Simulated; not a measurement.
# Simulated STM of CS2 on Cu(100), top site

Wanted: filled- and empty-state images of CS2 on Cu(100), top site.

Program: an electronic-structure code. Level of theory: plane-wave DFT, PBE-D3(BJ), built-in PAW, in the first sound run; inputs show where later runs differ. Results are calculated unless marked as measured.

## (1) The starting structure

The cell holds 30 atoms: 27 Cu, 2 S and 1 C. Its edges and angles: a = 7.658 Å, b = 7.658 Å, c = 23.510 Å, α = 90.0°, β = 90.0°, γ = 90.0°. Vacuum lies along c.

## (2) Relaxation

The structure is relaxed first, because levels and dipoles at a surface follow the positions of the outer atoms.

input.yaml

```yaml
crystal:
  lattice:
    - [7.6579664403, 0.0, 0.0]
    - [0.0, 7.6579664403, 0.0]
    - [0.0, 0.0, 23.51]
  atoms:
    - { symbol: Cu, position: [0.0, 0.0, 0.3615482773] }
    - { symbol: Cu, position: [0.0, 0.33333333, 0.3615482773] }
    - { symbol: Cu, position: [0.0, 0.66666667, 0.3615482773] }
    - { symbol: Cu, position: [0.33333333, 0.0, 0.3615482773] }
    - { symbol: Cu, position: [0.33333333, 0.33333333, 0.3615482773] }
    - { symbol: Cu, position: [0.33333333, 0.66666667, 0.3615482773] }
    - { symbol: Cu, position: [0.66666667, 0.0, 0.3615482773] }
    - { symbol: Cu, position: [0.66666667, 0.33333333, 0.3615482773] }
    - { symbol: Cu, position: [0.66666667, 0.66666667, 0.3615482773] }
    - { symbol: Cu, position: [0.16666667, 0.16666667, 0.4383241174] }
    - { symbol: Cu, position: [0.16666667, 0.5, 0.4383241174] }
    - { symbol: Cu, position: [0.16666667, 0.83333333, 0.4383241174] }
    - { symbol: Cu, position: [0.5, 0.16666667, 0.4383241174] }
    - { symbol: Cu, position: [0.5, 0.5, 0.4383241174] }
    - { symbol: Cu, position: [0.5, 0.83333333, 0.4383241174] }
    - { symbol: Cu, position: [0.83333333, 0.16666667, 0.4383241174] }
    - { symbol: Cu, position: [0.83333333, 0.5, 0.4383241174] }
    - { symbol: Cu, position: [0.83333333, 0.83333333, 0.4383241174] }
    - { symbol: Cu, position: [0.0, 0.0, 0.5150999575] }
    - { symbol: Cu, position: [0.0, 0.33333333, 0.5150999575] }
    - { symbol: Cu, position: [0.0, 0.66666667, 0.5150999575] }
    - { symbol: Cu, position: [0.33333333, 0.0, 0.5150999575] }
    - { symbol: Cu, position: [0.33333333, 0.33333333, 0.5150999575] }
    - { symbol: Cu, position: [0.33333333, 0.66666667, 0.5150999575] }
    - { symbol: Cu, position: [0.66666667, 0.0, 0.5150999575] }
    - { symbol: Cu, position: [0.66666667, 0.33333333, 0.5150999575] }
    - { symbol: Cu, position: [0.66666667, 0.66666667, 0.5150999575] }
    - { symbol: S, position: [0.0, 0.203855294, 0.6384517227] }
    - { symbol: C, position: [0.0, 0.0, 0.6384517227] }
    - { symbol: S, position: [1.0, 0.796144706, 0.6384517227] }
kpoints:
  mp_grid: { grid: [4, 4, 1] }
hamiltonian:
  xc: pbe
  dispersion: d3bj
scf:
  occupations: { method: fermi_dirac, width: 0.1 }
  convergence: { dr2_threshold: 1.0e-08 }
efield:
  axis: 3
  dipole_correction: true
  ramp_position: 0.97
  ramp_width: 0.06
relax:
  f_tol: 0.015
  max_steps: 90
  constraints: [{ sites: [0, 1, 2, 3, 4, 5, 6, 7, 8] }]
output:
  write_potential: true
  write_density: true
  volumetric_format: npy
```

The run is started by

```console
dft run input.yaml --threads 4 --pin off --max-ram 12288MiB --backend cpu --events-out ev --progress --plain --runs-dir out
```

Numbers of over 12 decimals in the logs are rounded to 6 here.

Output:

```text
Engine: dft, x86_64-unknown-linux-gnu
Pseudopotentials: kind: paw
Pseudopotential: Cu, paw, valence charge 19, recommended cutoff 420 eV (normal), Cu.paw
Pseudopotential: S, paw, valence charge 6, recommended cutoff 420 eV (normal), S.paw
Pseudopotential: C, paw, valence charge 4, recommended cutoff 420 eV (normal), C.paw
Functional definition: PBE
  parameter kappa = 0.804
  parameter beta = 0.066725
  exchange = pbe_x(kappa = kappa, mu = beta*pi^2/3)
  correlation = pbe_c(beta = beta)
Crystal: 30 atoms, lattice volume = 1378.731 Å³
Basis set: ecut = 420 eV, 26971 PW (Γ), exchange–correlation on 108×108×320 points (8 copies of the dense FFT grid, shifted against one another)
Bands: 318, of which v1, the nominal top of the filled ones, is band 265 counted from 1 (264 counted from 0)
Symmetry: 4 space group operations
Space group: Pmm2 (ITA 25), of the structure as read, at distance tolerance 1.1e-4 Å
k-points: 9 of 16
Non-local potential: Cu, projectors of the file, l = 0: 3, l = 1: 2, l = 2: 3, l = 3: 1
Non-local potential: S, projectors of the file, l = 0: 2, l = 1: 2, l = 2: 2
Non-local potential: C, projectors of the file, l = 0: 2, l = 1: 2, l = 2: 1
PAW form: soft (Blöchl's): semilocal exchange-correlation on the pseudo side does not see the compensation charge
PAW one-centre angular grid: Cu, 590 points (default); XC on 64 Gauss nodes
PAW one-centre angular grid: S, 110 points (default); XC on 64 Gauss nodes
PAW one-centre angular grid: C, 110 points (default); XC on 64 Gauss nodes
Initial density: superposition of atomic densities (neutral atoms: chi_scale 0, normalization atom), corrected by the library's trained network
Initial wavefunctions: pseudopotential atomic-orbital guess
Functional: x = pbe(κ = 0.804, μ = 0.219515), c = pbe(β = 0.066725)
SCF iter   1: F=—  HF=-180933.338811 eV  |F-HF|=—  |Δ(HF+E_count)|=         —  Δρ=3.03e-3  dr2=3.74e-1  ethr=1.77e-3  p=-0.023 e·Å  D=-2.96e-3 V/Å  ΔV_dip=0.07 eV  dr2_dipole=5.15e-2  V_vac-E_F(+/−)=4.57/4.50 eV  ⟨swp⟩=8.9  Hψ=13854  notcnv=0  defer=127
efield: sawtooth ramp at fractional position 0.9700 (set: `efield.ramp_position`, or a place that a band, a saddle search or an elastic batch's reference lends), width 0.0600; the density the first Hamiltonian is built on has a dipole p = -0.023 e·Å; the dipole correction subtracts the counter field D = -2.96e-3 V/Å, which shifts the + side's vacuum level by +0.07 eV against the − side's; the planar-averaged density in the ramp window peaks in size at 2.3e-5 e/Å³
preconditioner: auto → LDOS  [metal: Δε(μ)=0.073 eV  Ē_g=7.426 eV  σ=0.100 eV  W_gap=0.18  n_scr=288 (ndim 8)  ℏωp=17.7 eV  f_vac=0.667  D(μ)=11.07/eV (n_scr^D=48)  β→1.0]
SCF iter   2: F=—  HF=-180933.282925 eV  |F-HF|=—  |Δ(HF+E_count)|=   5.59e-2  Δρ=1.64e-3  dr2=5.09e-2  ethr=7.07e-5  p=0.105 e·Å  D=1.38e-2 V/Å  ΔV_dip=-0.32 eV  dr2_dipole=9.44e-4  V_vac-E_F(+/−)=4.28/4.61 eV  ⟨swp⟩=2.3  Hψ=4895  notcnv=0  defer=291
SCF iter   3: F=—  HF=-180933.288897 eV  |F-HF|=—  |Δ(HF+E_count)|=   5.97e-3  Δρ=1.97e-3  dr2=3.82e-2  ethr=9.62e-6  p=0.111 e·Å  D=1.46e-2 V/Å  ΔV_dip=-0.34 eV  dr2_dipole=1.17e-4  V_vac-E_F(+/−)=4.24/4.59 eV  ⟨swp⟩=2.8  Hψ=4323  notcnv=0  defer=291
SCF iter   4: F=—  HF=-180933.281995 eV  |F-HF|=—  |Δ(HF+E_count)|=   6.90e-3  Δρ=5.82e-4  dr2=6.13e-3  ethr=7.23e-6  p=0.111 e·Å  D=1.46e-2 V/Å  ΔV_dip=-0.34 eV  dr2_dipole=1.47e-5  V_vac-E_F(+/−)=4.24/4.58 eV  ⟨swp⟩=2.0  Hψ=3915  notcnv=0  defer=291
SCF iter   5: F=—  HF=-180933.281101 eV  |F-HF|=—  |Δ(HF+E_count)|=   8.94e-4  Δρ=1.83e-4  dr2=6.63e-4  ethr=1.16e-6  p=0.114 e·Å  D=1.50e-2 V/Å  ΔV_dip=-0.35 eV  dr2_dipole=2.56e-8  V_vac-E_F(+/−)=4.24/4.60 eV  ⟨swp⟩=2.0  Hψ=3973  notcnv=0  defer=291
SCF iter   6: F=—  HF=-180933.281149 eV  |F-HF|=—  |Δ(HF+E_count)|=   4.79e-5  Δρ=1.60e-4  dr2=2.73e-4  ethr=1.25e-7  p=0.115 e·Å  D=1.52e-2 V/Å  ΔV_dip=-0.36 eV  dr2_dipole=3.20e-6  V_vac-E_F(+/−)=4.24/4.60 eV  ⟨swp⟩=2.0  Hψ=4004  notcnv=0  defer=291
SCF iter   7: F=—  HF=-180933.281172 eV  |F-HF|=—  |Δ(HF+E_count)|=   2.32e-5  Δρ=3.34e-5  dr2=1.60e-5  ethr=5.17e-8  p=0.116 e·Å  D=1.52e-2 V/Å  ΔV_dip=-0.36 eV  dr2_dipole=3.73e-7  V_vac-E_F(+/−)=4.25/4.60 eV  ⟨swp⟩=2.0  Hψ=3801  notcnv=0  defer=291
SCF iter   8: F=—  HF=-180933.281879 eV  |F-HF|=—  |Δ(HF+E_count)|=   7.07e-4  Δρ=1.88e-5  dr2=4.40e-6  ethr=3.02e-9  p=0.116 e·Å  D=1.52e-2 V/Å  ΔV_dip=-0.36 eV  dr2_dipole=1.55e-9  V_vac-E_F(+/−)=4.25/4.60 eV  ⟨swp⟩=2.8  Hψ=4468  notcnv=0  defer=288
SCF iter   9: F=—  HF=-180933.281882 eV  |F-HF|=—  |Δ(HF+E_count)|=   3.18e-6  Δρ=1.13e-5  dr2=1.14e-6  ethr=8.32e-10  p=0.116 e·Å  D=1.52e-2 V/Å  ΔV_dip=-0.36 eV  dr2_dipole=1.92e-10  V_vac-E_F(+/−)=4.25/4.61 eV  ⟨swp⟩=2.0  Hψ=4221  notcnv=0  defer=288
SCF iter  10: F=—  HF=-180933.281885 eV  |F-HF|=—  |Δ(HF+E_count)|=   2.21e-6  Δρ=4.52e-6  dr2=2.29e-7  ethr=2.15e-10  p=0.116 e·Å  D=1.52e-2 V/Å  ΔV_dip=-0.36 eV  dr2_dipole=3.51e-9  V_vac-E_F(+/−)=4.25/4.61 eV  ⟨swp⟩=2.0  Hψ=4860  notcnv=0  defer=288
SCF iter  11: F=—  HF=-180933.281885 eV  |F-HF|=—  |Δ(HF+E_count)|=   8.19e-7  Δρ=2.56e-6  dr2=7.69e-8  ethr=4.33e-11  p=0.116 e·Å  D=1.52e-2 V/Å  ΔV_dip=-0.36 eV  dr2_dipole=4.23e-10  V_vac-E_F(+/−)=4.25/4.61 eV  ⟨swp⟩=2.4  Hψ=4021  notcnv=0  defer=288
SCF iter  12: F=—  HF=-180933.281886 eV  |F-HF|=—  |Δ(HF+E_count)|=   1.57e-7  Δρ=1.35e-6  dr2=2.39e-8  ethr=1.45e-11  p=0.116 e·Å  D=1.52e-2 V/Å  ΔV_dip=-0.36 eV  dr2_dipole=1.28e-12  V_vac-E_F(+/−)=4.25/4.61 eV  ⟨swp⟩=2.0  Hψ=3976  notcnv=0  defer=288
SCF iter  13: F=-180933.281886 eV  HF=-180933.281886 eV  |F-HF|=4.28e-8  |Δ(HF+E_count)|=   5.36e-8  Δρ=5.03e-7  dr2=4.33e-9  ethr=1.89e-12  p=0.116 e·Å  D=1.52e-2 V/Å  ΔV_dip=-0.36 eV  dr2_dipole=9.31e-12  V_vac-E_F(+/−)=4.25/4.61 eV  ⟨swp⟩=8.6  Hψ=17284  notcnv=0
SCF 1 converged in 13 iterations: F = -180933.281886 eV  dr2 = 4.33e-9
  greatest PAW one-centre occupation: 1.000 electrons in one spin orbital (limit 2), on the Cu atom at site 18 (counted from 0), in its partial waves of l = 0
relax step   1: F+E_penalty+E_count = -180933.28188563 eV  Δ(F+E_penalty+E_count) = +0.000e0 eV  max|allowed force component| = 3.612e-1 eV/Å  Δτ_max = 0.0000 Å  (13 SCF iters, accepted)
Initial density: handed on by an earlier stage of this run
Initial wavefunctions: those handed on with the density
iter 1 solved again at ethr=4.82e-5 eV; its pass at ethr=3.10e-3 eV (dr2=2.55e-1 eV) is discarded
[...]
SCF iter   8: F=—  HF=-180934.000366 eV  |F-HF|=—  |Δ(HF+E_count)|=   8.55e-7  Δρ=4.06e-6  dr2=1.79e-7  ethr=8.01e-11  p=-0.080 e·Å  D=-1.05e-2 V/Å  ΔV_dip=0.25 eV  dr2_dipole=1.92e-14  V_vac-E_F(+/−)=4.82/4.57 eV  ⟨swp⟩=2.0  Hψ=4306  notcnv=0  defer=296
SCF iter   9: F=—  HF=-180934.000366 eV  |F-HF|=—  |Δ(HF+E_count)|=   1.73e-7  Δρ=1.88e-6  dr2=4.54e-8  ethr=3.38e-11  p=-0.080 e·Å  D=-1.05e-2 V/Å  ΔV_dip=0.25 eV  dr2_dipole=2.20e-10  V_vac-E_F(+/−)=4.82/4.57 eV  ⟨swp⟩=2.0  Hψ=4042  notcnv=0  defer=296
SCF iter  10: F=—  HF=-180934.000366 eV  |F-HF|=—  |Δ(HF+E_count)|=   1.77e-7  Δρ=1.23e-6  dr2=1.57e-8  ethr=8.59e-12  p=-0.080 e·Å  D=-1.05e-2 V/Å  ΔV_dip=0.25 eV  dr2_dipole=6.00e-11  V_vac-E_F(+/−)=4.82/4.57 eV  ⟨swp⟩=2.3  Hψ=4034  notcnv=0  defer=296
SCF iter  11: F=-180934.000366 eV  HF=-180934.000366 eV  |F-HF|=8.11e-8  |Δ(HF+E_count)|=   7.76e-8  Δρ=5.03e-7  dr2=3.35e-9  ethr=1.89e-12  p=-0.080 e·Å  D=-1.05e-2 V/Å  ΔV_dip=0.25 eV  dr2_dipole=1.26e-10  V_vac-E_F(+/−)=4.82/4.57 eV  ⟨swp⟩=8.1  Hψ=17038  notcnv=0
SCF 12 converged in 11 iterations: F = -180934.000366 eV  dr2 = 3.35e-9
relax step  12: F+E_penalty+E_count = -180934.00036622 eV  Δ(F+E_penalty+E_count) = -4.858e-4 eV  max|allowed force component| = 7.249e-3 eV/Å  Δτ_max = 0.0081 Å  (11 SCF iters, accepted)
NSCF: frozen V_eff on 9 k-points
the band table was solved once a step of the walk had ended and its energy, with any forces and stress, was formed, with the checks that follow a solve (12768 applications of the Hamiltonian). They found nothing against the state; the energy, forces and stress were not computed again (output.eigenvalues in the input reference)
WARN: The output density's exchange-correlation potential varies sharply where the density is thin. Do not read a vacuum level from v_tot or v_xc, or from such a field of the output density. On a cell that repeats whose density bears no net charge and no dipole along the vacuum's axis use v_es (v_loc + v_h of the components); under efield.dipole_correction with no amplitude use v_es + v_field, which holds any externa [...]
SCF converged after 11 iterations
Free energy (F): -180934.000366 eV
Harris-Foulkes:  -180934.000366 eV  (|F-HF|=8.11e-8)
Internal energy: -180933.599382 eV  (E = F + TS)
E sigma→0 (E₀):  -180933.799874 eV
Entropy (-TS):   -0.400985 eV (-13.366 meV/atom)
Fermi energy:    0.713991 eV
Dipole field:    D = -0.010451 V/Å  (p = -0.079632 e·Å, saw-weighted, corrected)
Work function:   Φ+ = 4.8175 eV   Φ− = 4.5718 eV
Levels:          The Fermi level and band energies are counted from a zero that moves with the ramp; work functions are not
--- Per-component energies (eV) ---
  E_band       = -17942.006458
  E_kinetic    = 8389.967857
  E_local      = -1108702.896416  (includes V_loc(G=0)·N_el)
  E_nonlocal   = 10664.116076
  E_hartree    = 543672.008180
  E_xc         = -2636.104863
  E_vxc        = -3321.262832  (∫ρ·V_xc dr)
  E_paw        = -46247.044349  (= ΣΔE_a)
  E_vpaw       = -12308.336195  (= ΣTr[D̂ρ^β])
  E_aug_tail   = 0.007931  (compensation charges beyond the density's cutoff)
  E_efield     = 0.000416  (sawtooth field / dipole correction)
  E_vefield    = -7.609044  (∫n·V_field dr)
  E_ewald      = 413936.882736
  E_disp       = -10.536948  (pairwise vdW)
  E_smearing   = -0.400985  (= −TS)
  E_closure    = 0.000000  (closes the sum)
  Σ components = -180934.000366   (vs F -180934.000366, Δ=0.00e0)
--- Forces (eV/Å), atoms counted from 1 ---
  atom   1  Cu     0.00000000     0.00000000     0.03743303
  atom   2  Cu     0.00000000     0.08827681    -0.01220325
  atom   3  Cu     0.00000000    -0.08827681    -0.01220325
  atom   4  Cu     0.01294348     0.00000000    -0.01958309
  atom   5  Cu    -0.03460515     0.09028959     0.00712987
  atom   6  Cu    -0.03460515    -0.09028959     0.00712987
  atom   7  Cu    -0.01294348     0.00000000    -0.01958309
  atom   8  Cu     0.03460515     0.09028959     0.00712987
  atom   9  Cu     0.03460515    -0.09028959     0.00712987
  atom  10  Cu    -0.00106865     0.00057827     0.00143401
  atom  11  Cu     0.00071294     0.00000000     0.00050557
  atom  12  Cu    -0.00106865    -0.00057827     0.00143401
  atom  13  Cu     0.00000000    -0.00044264    -0.00101000
  atom  14  Cu     0.00000000     0.00000000    -0.00023904
  atom  15  Cu     0.00000000     0.00044264    -0.00101000
  atom  16  Cu     0.00106865     0.00057827     0.00143401
  atom  17  Cu    -0.00071294     0.00000000     0.00050557
  atom  18  Cu     0.00106865    -0.00057827     0.00143401
  atom  19  Cu     0.00000000     0.00000000     0.00387612
  atom  20  Cu     0.00000000    -0.00126074    -0.00137605
  atom  21  Cu     0.00000000     0.00126074    -0.00137605
  atom  22  Cu    -0.00029932     0.00000000     0.00203750
  atom  23  Cu     0.00028388     0.00011080    -0.00068134
  atom  24  Cu     0.00028388    -0.00011080    -0.00068134
  atom  25  Cu     0.00029932     0.00000000     0.00203750
  atom  26  Cu    -0.00028388     0.00011080    -0.00068134
  atom  27  Cu    -0.00028388    -0.00011080    -0.00068134
  atom  28  S      0.00000000     0.00095573    -0.00105956
  atom  29  C      0.00000000     0.00000000    -0.00724905
  atom  30  S      0.00000000    -0.00095573    -0.00105956
  max |Σ_I F_I| component: 2.66e-5 eV/Å
--- Band table (eV; the first three rows and the last of 9) ---
  k-point 0: bands = [... 261 lower, -0.3307, -0.3258, -0.1558, 0.1256, 0.3910, 0.6137, 1.4528, 1.9018, ... 49 higher]
  k-point 1: bands = [... 261 lower, -0.2761, -0.0813, 0.5452, 0.6015, 0.6847, 0.9565, 0.9775, 1.1044, ... 49 higher]
  k-point 2: bands = [... 261 lower, 0.2789, 0.2830, 0.4592, 0.5834, 0.6387, 0.7026, 1.2293, 1.3898, ... 49 higher]
  k-point 8: bands = [... 261 lower, 1.0359, 1.0573, 1.1072, 1.1174, 1.1315, 1.1489, 1.1842, 1.3849, ... 49 higher]
--- Relaxed structure (12 steps of the walk, 12 accepted, 0 SCFs on fresh bases) ---
  F+E_penalty+E_count = -180934.00036622 eV   max|allowed force component| = 7.249e-3 eV/Å
  atoms:
    - { symbol: Cu, position: [0.0, 0.0, 0.3615482773] }
    - { symbol: Cu, position: [0.0, 0.333333, 0.3615482773] }
    - { symbol: Cu, position: [0.0, 0.66666667, 0.3615482773] }
    - { symbol: Cu, position: [0.333333, 0.0, 0.3615482773] }
    - { symbol: Cu, position: [0.333333, 0.333333, 0.3615482773] }
    - { symbol: Cu, position: [0.333333, 0.66666667, 0.3615482773] }
    - { symbol: Cu, position: [0.66666667, 0.0, 0.3615482773] }
    - { symbol: Cu, position: [0.66666667, 0.333333, 0.3615482773] }
    - { symbol: Cu, position: [0.66666667, 0.66666667, 0.3615482773] }
    - { symbol: Cu, position: [0.166896, 0.170168, 0.435226] }
    - { symbol: Cu, position: [0.161924, 0.5, 0.438578] }
    - { symbol: Cu, position: [0.166896, 0.829832, 0.435226] }
    - { symbol: Cu, position: [0.5, 0.168065, 0.435811] }
    - { symbol: Cu, position: [0.5, 0.5, 0.435887] }
    - { symbol: Cu, position: [0.5, 0.831935, 0.435811] }
    - { symbol: Cu, position: [0.833104, 0.170168, 0.435226] }
    - { symbol: Cu, position: [0.838076, 0.5, 0.438578] }
    - { symbol: Cu, position: [0.833104, 0.829832, 0.435226] }
    - { symbol: Cu, position: [0.0, 0.0, 0.505174] }
    - { symbol: Cu, position: [0, 0.333138, 0.518551] }
    - { symbol: Cu, position: [0, 0.666862, 0.518551] }
    - { symbol: Cu, position: [0.335632, 0.0, 0.508840] }
    - { symbol: Cu, position: [0.335583, 0.334374, 0.510794] }
    - { symbol: Cu, position: [0.335583, 0.665626, 0.510794] }
    - { symbol: Cu, position: [0.664368, 0.0, 0.508840] }
    - { symbol: Cu, position: [0.664417, 0.334374, 0.510794] }
    - { symbol: Cu, position: [0.664417, 0.665626, 0.510794] }
    - { symbol: S, position: [0, 0.204423, 0.609618] }
    - { symbol: C, position: [0.0, 0.0, 0.585937] }
    - { symbol: S, position: [1.0, 0.795577, 0.609618] }
```

Elapsed: 23 min, on 4 threads of Intel Xeon Platinum 8488C (Sapphire Rapids), shared host; peak memory 8.4 GiB; 86 min of CPU time.

This run has no spin polarisation although its electron count is odd.

Relaxation path:

```tsv
step	energy less that of the first step (eV)	largest force component (eV/Å)
1	0.0000	0.3612
2	-0.1277	0.3487
3	-0.2606	0.3102
4	-0.3733	0.2209
5	-0.3968	0.2948
6	-0.4431	0.3264
7	-0.5282	0.5198
8	-0.5295	1.7625
9	-0.6166	0.4382
10	-0.7151	0.1611
11	-0.7180	0.0468
12	-0.7185	0.0072
```

The run keeps the 4 symmetry operations that it works with, so distortions that break them were not tested.

The atoms that moved most (Å):

```tsv
atom	dx	dy	dz	length
C29	0.000	0.000	-1.235	1.235
S30	0.000	-0.004	-0.678	0.678
S28	0.000	0.004	-0.678	0.678
Cu19	0.000	0.000	-0.233	0.233
Cu22	0.018	0.000	-0.147	0.148
Cu25	-0.018	0.000	-0.147	0.148
Cu23	0.017	0.008	-0.101	0.103
Cu24	0.017	-0.008	-0.101	0.103
```

This step gave:

```yaml
energy_at_zero_smearing: -180933.7999 eV
work_function_upper_face: 4.817 eV
work_function_lower_face: 4.572 eV
dipole_along_the_normal: -0.07963 e·Å
step_between_the_vacuum_levels: 0.2457 eV
```

The relaxation took 12 steps and lowered the energy by 0.72 eV; the largest force on the free atoms ends at 0.0072 eV/Å.

The work function of the upper face is 4.82 eV.

(Part 1 of 3 ends here.)

[Logs are printed without paths, hosts, clocks, repeated set-up lines and the standing remarks that a program may print on its own settings, such as how far it seeks lower states.]

[Hosts, paths, dates, database ids (printed as entryN), source tags and the programs' standing remarks are cut or masked in the printed files.]
